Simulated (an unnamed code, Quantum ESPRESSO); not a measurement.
# Evanescent states of CsPbCl3, cubic perovskite type, lattice constant set to 5.73 Å, part 4 of 4

How good a tunnel barrier is CsPbCl3, cubic perovskite type, lattice constant set to 5.73 Å?

Quantum ESPRESSO 7.5; plane-wave DFT, PBE, GBRV ultrasoft pseudopotentials; cross-check by the unnamed code with PAW datasets.

So far. Step 2 (SCF with pw.x): The run needed 9 iterations to bring the estimated error under 1e-09 Ry. Step 5 (Complex bands with pwcond.x, with nenergy = 1): The message: “do_cond (5010): reading inputcond namelist”. nenergy belongs to no namelist of pwcond.x: the number of energies follows the k points. The line has to go.

## Step 6: Cross-check with the unnamed code (continued)

Level of this step: plane-wave DFT, PBE, unnamed-code PAW (unnamed code).

K across = (0, 0) in the cell's reciprocal vectors. Re kz of states that move upwards against energy, zero at the highest filled level of the SCF mesh:

| energy (eV) | channel 1 (Å⁻¹) | channel 2 (Å⁻¹) |
| --- | --- | --- |
| -1.92 | 0.333 | - |
| -1.76 | 0.394 | - |
| -1.44 | - | - |
| -1.28 | - | - |
| -0.96 | - | - |
| -0.80 | - | - |
| -0.64 | - | - |
| -0.32 | - | - |
| -0.16 | - | - |
| 0.00 | - | - |
| 0.32 | - | - |
| 0.48 | - | - |
| 0.80 | - | - |
| 0.96 | - | - |
| 1.12 | - | - |
| 1.44 | - | - |
| 1.60 | - | - |
| 1.76 | - | - |
| 2.08 | - | - |
| 2.24 | - | - |
| 2.56 | - | - |
| 2.72 | - | - |
| 2.88 | - | - |
| 3.20 | -0.498 | - |
| 3.36 | -0.451 | - |
| 3.52 | -0.418 | - |
| 3.84 | -0.361 | 0.161 |
| 4.00 | -0.327 | 0.232 |
| 4.32 | - | - |
| 4.48 | - | - |

K across = (1/2, 0) in the cell's reciprocal vectors; values within 0.0025 1/Å of each other count once, columns are sorted by size at each energy, a dash where no further value was kept. The Im kz of the slowest decaying states by energy, zero at the highest filled level of the SCF mesh:

| energy (eV) | decay 1 (Å⁻¹) | decay 2 (Å⁻¹) | decay 3 (Å⁻¹) |
| --- | --- | --- | --- |
| -1.92 | 0.377 | 0.430 | 0.517 |
| -1.76 | 0.0754 | 0.457 | 0.462 |
| -1.60 | 0.258 | 0.290 | 0.524 |
| -1.44 | 0.340 | 0.573 | 0.649 |
| -1.28 | 0.395 | 0.614 | 0.673 |
| -1.12 | 0.435 | 0.650 | 0.692 |
| -0.96 | 0.465 | 0.683 | 0.707 |
| -0.64 | 0.0612 | 0.505 | 0.730 |
| -0.48 | 0.109 | 0.518 | 0.730 |
| -0.32 | 0.134 | 0.526 | 0.725 |
| -0.16 | 0.152 | 0.532 | 0.720 |
| 0.00 | 0.164 | 0.535 | 0.714 |
| 0.16 | 0.172 | 0.536 | 0.708 |
| 0.32 | 0.178 | 0.534 | 0.702 |
| 0.48 | 0.182 | 0.531 | 0.695 |
| 0.64 | 0.185 | 0.525 | 0.687 |
| 0.80 | 0.185 | 0.517 | 0.679 |
| 0.96 | 0.185 | 0.508 | 0.671 |
| 1.12 | 0.182 | 0.496 | 0.662 |
| 1.44 | 0.174 | 0.466 | 0.643 |
| 1.60 | 0.167 | 0.447 | 0.632 |
| 1.76 | 0.159 | 0.424 | 0.621 |
| 1.92 | 0.149 | 0.398 | 0.609 |
| 2.08 | 0.136 | 0.366 | 0.596 |
| 2.24 | 0.120 | 0.327 | 0.583 |
| 2.40 | 0.100 | 0.275 | 0.569 |
| 2.56 | 0.0709 | 0.199 | 0.554 |
| 2.72 | 0.539 | 0.700 | 0.717 |
| 2.88 | 0.522 | 0.691 | 0.696 |
| 3.04 | 0.504 | 0.675 | 0.682 |
| 3.20 | 0.127 | 0.485 | 0.654 |
| 3.52 | 0.284 | 0.442 | 0.609 |
| 3.68 | 0.327 | 0.416 | 0.585 |
| 3.84 | 0.375 | 0.560 | 0.621 |
| 4.00 | 0.374 | 0.532 | 0.576 |
| 4.16 | 0.370 | 0.502 | 0.529 |
| 4.32 | 0.319 | 0.413 | 0.464 |
| 4.48 | 0.277 | 0.426 | 0.431 |

K across = (1/2, 1/2) in the cell's reciprocal vectors; values within 0.0025 1/Å of each other count once, columns are sorted by size at each energy, a dash where no further value was kept. Im kz of the slowest decaying states against energy, zero at the highest filled level of the SCF mesh:

| energy (eV) | decay 1 (Å⁻¹) | decay 2 (Å⁻¹) | decay 3 (Å⁻¹) |
| --- | --- | --- | --- |
| -1.92 | 0.185 | 0.503 | 0.755 |
| -1.76 | 0.0401 | 0.220 | 0.244 |
| -1.44 | 0.294 | 0.573 | 0.855 |
| -1.28 | 0.343 | 0.589 | 0.774 |
| -0.96 | 0.404 | 0.462 | 0.544 |
| -0.80 | 0.244 | 0.423 | 0.626 |
| -0.64 | 0.438 | 0.635 | 0.735 |
| -0.32 | 0.456 | 0.649 | 0.808 |
| -0.16 | 0.460 | 0.654 | 0.828 |
| 0.00 | 0.00142 | 0.461 | 0.658 |
| 0.32 | 0.113 | 0.457 | 0.664 |
| 0.48 | 0.128 | 0.451 | 0.666 |
| 0.80 | 0.141 | 0.432 | 0.667 |
| 0.96 | 0.142 | 0.419 | 0.666 |
| 1.12 | 0.141 | 0.402 | 0.664 |
| 1.44 | 0.13 | 0.358 | 0.658 |
| 1.60 | 0.120 | 0.329 | 0.654 |
| 1.76 | 0.107 | 0.291 | 0.649 |
| 2.08 | 0.0595 | 0.164 | 0.637 |
| 2.24 | 0.630 | 0.787 | 0.821 |
| 2.56 | 0.612 | 0.762 | 0.795 |
| 2.72 | 0.0519 | 0.602 | 0.748 |
| 2.88 | 0.188 | 0.591 | 0.734 |
| 3.20 | 0.293 | 0.566 | 0.703 |
| 3.36 | 0.325 | 0.551 | 0.686 |
| 3.52 | 0.351 | 0.536 | 0.668 |
| 3.84 | 0.390 | 0.500 | 0.630 |
| 4.00 | 0.405 | 0.480 | 0.609 |
| 4.32 | 0.431 | 0.565 | 0.591 |
| 4.48 | 0.405 | 0.443 | 0.540 |

K across = (1/4, 0) in the cell's reciprocal vectors; values within 0.0025 1/Å of each other count once, columns are sorted by size at each energy, a dash where no further value was kept. Table of Im kz of the slowest decaying states by energy, zero at the highest filled level of the SCF mesh:

| energy (eV) | decay 1 (Å⁻¹) | decay 2 (Å⁻¹) | decay 3 (Å⁻¹) |
| --- | --- | --- | --- |
| -1.92 | 0.231 | 0.365 | 0.489 |
| -1.76 | 0.423 | 0.456 | 0.560 |
| -1.60 | 0.506 | 0.517 | 0.605 |
| -1.44 | 0.561 | 0.565 | 0.638 |
| -1.28 | 0.594 | 0.611 | 0.667 |
| -1.12 | 0.0811 | 0.621 | 0.646 |
| -0.96 | 0.117 | 0.642 | 0.667 |
| -0.64 | 0.157 | 0.674 | 0.691 |
| -0.48 | 0.170 | 0.685 | 0.698 |
| -0.32 | 0.180 | 0.689 | 0.694 |
| -0.16 | 0.188 | 0.676 | 0.701 |
| 0.00 | 0.194 | 0.665 | 0.707 |
| 0.16 | 0.199 | 0.655 | 0.711 |
| 0.32 | 0.202 | 0.646 | 0.711 |
| 0.48 | 0.204 | 0.637 | 0.710 |
| 0.64 | 0.205 | 0.628 | 0.709 |
| 0.80 | 0.205 | 0.618 | 0.707 |
| 0.96 | 0.203 | 0.608 | 0.704 |
| 1.12 | 0.201 | 0.598 | 0.7 |
| 1.44 | 0.192 | 0.575 | 0.691 |
| 1.60 | 0.186 | 0.563 | 0.685 |
| 1.76 | 0.179 | 0.549 | 0.679 |
| 1.92 | 0.170 | 0.535 | 0.673 |
| 2.08 | 0.160 | 0.520 | 0.666 |
| 2.24 | 0.147 | 0.504 | 0.658 |
| 2.40 | 0.131 | 0.487 | 0.647 |
| 2.56 | 0.111 | 0.468 | 0.631 |
| 2.72 | 0.0846 | 0.448 | 0.615 |
| 2.88 | 0.0380 | 0.426 | 0.588 |
| 3.04 | 0.402 | 0.558 | 0.579 |
| 3.20 | 0.375 | 0.525 | 0.560 |
| 3.52 | 0.310 | 0.446 | 0.518 |
| 3.68 | 0.268 | 0.397 | 0.495 |
| 3.84 | 0.214 | 0.334 | 0.469 |
| 4.00 | 0.126 | 0.245 | 0.442 |
| 4.16 | 0.412 | 0.512 | 0.547 |
| 4.32 | 0.115 | 0.379 | 0.493 |
| 4.48 | 0.135 | 0.342 | 0.426 |

## Step 7: A check by hand

T falls as exp(−2κd). With κ = 0.142 1/Å, 10 Å of barrier pass exp(−2 × 0.142 × 10) = 0.058 of that channel, interfaces aside.

## Step 8: What came out

```yaml
gap_on_the_scf_mesh: 2.21 eV
smallest_kappa_at_mid_gap_among_the_four_k_points_at_1_over_2_1_over_2: 0.142 Å⁻¹
peak_of_the_smallest_kappa_in_the_stop_band_at_the_zone_centre: 0.218 Å⁻¹
peak_of_the_smallest_kappa_in_the_stop_band_at_1_over_2_0: 0.186 Å⁻¹
peak_of_the_smallest_kappa_in_the_stop_band_at_1_over_2_1_over_2: 0.143 Å⁻¹
peak_of_the_smallest_kappa_in_the_stop_band_at_1_over_4_0: 0.205 Å⁻¹
energy_of_the_peak_at_the_zone_centre_over_the_highest_filled_level: 0.64 eV
peak_at_the_zone_centre_by_dft: 0.217 Å⁻¹
```

**Reading.** With a gap of 2.21 eV on the mesh, the smallest κ at mid-gap among the four k points, at (1/2, 1/2) is 0.142 Å⁻¹ (PBE, GBRV ultrasoft). For a barrier with the Fermi level at mid-gap the slowest state found, at (1/2, 1/2), loses a factor of ten in probability every 8.1 Å or so. Stop bands away from the zone centre are mostly wider than the gap, so their peaks can lie above the conduction bottom. At the zone centre pwcond's peak is 0.218 and the unnamed code's 0.217 1/Å, 0 % apart. A semilocal gap is too small, often by a third to a half and by more in narrow-gap crystals, so real barriers decay faster. Spin-orbit coupling is left out; depending on the atoms that carry the levels of interest, it can split and shift them by tenths of an eV to an eV or more.

Wall times of the underlying runs (PBE, CsPbCl3, 5 atoms, k-mesh 6×6×6), on shared hosts:

| program | run | cutoff | hardware | wall time |
| --- | --- | --- | --- | --- |
| unnamed code | SCF and transmission | 420 eV | 2 threads of Arm Neoverse N1 | 2.7 min |

[Logs are printed without paths, hosts, clocks, repeated set-up lines and the standing remarks that a program may print on its own settings, such as how far it seeks lower states.]

[Hosts, paths, dates, database ids (printed as entryN), source tags and the programs' standing remarks are cut or masked in the printed files.]

[Maps of the electrostatic potential energy from the unnamed code leave out the sawtooth potential of an applied field or a dipole correction, so their vacuum need not be flat; planar profiles and work functions include it.]
